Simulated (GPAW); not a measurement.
Records of electronic-structure calculations.

```json
{"subject": "Quasiparticle gap of CaO (honeycomb monolayer) in GPAW", "lattice_ang": [[3.7032, -0.0, 0.0], [-1.8516, 3.2071, 0.0], [0.0, 0.0, 11.4]], "atoms": [["Ca", 0.3333, 0.6667, 0.4998], ["O", 0.6667, 0.3333, 0.5001]], "method": "DFT, LDA, plane waves, PAW (and 1 further level or step)", "program": "GPAW 26.7.0", "settings_of_one_run": "cutoff 700 eV, GPAW PAW setups 1.2.1 data release, 9×9×1 k-mesh", "cost": "5 runs, 5.5 min in all on 4 MPI ranks of Arm Neoverse V1, shared host (the runs of this entry)", "notes": "Values taken over the cell’s volume include its vacuum. The start is a generated structure, not a measured one. Bands and cutoff are finite, so the gap is not at the basis limit. The miss can reach some tenths of an eV and take either sign; the mesh is an error of its own.", "results": {"lda_gap": "2.61 eV, indirect", "g0w0_gap_on_the_mesh": "5.03 eV", "gw_settings": "9×9×1 mesh, 102 bands, screening to 48 eV, full frequency, Hilbert transform", "known_limits": "not at the basis limit"}}
```

[Paths, hosts, dates, memory and timing lines, banners, echoed tables and standing remarks are left out of the program output.]

[Logs are printed without paths, hosts, clocks, repeated set-up lines and the standing remarks that a program may print on its own settings, such as how far it seeks lower states.]

[Runs of the session that timed out or met a known fault of the program may be left out.]

[Hosts, paths, dates, database ids (printed as entryN), source tags and the programs' standing remarks are cut or masked in the printed files.]
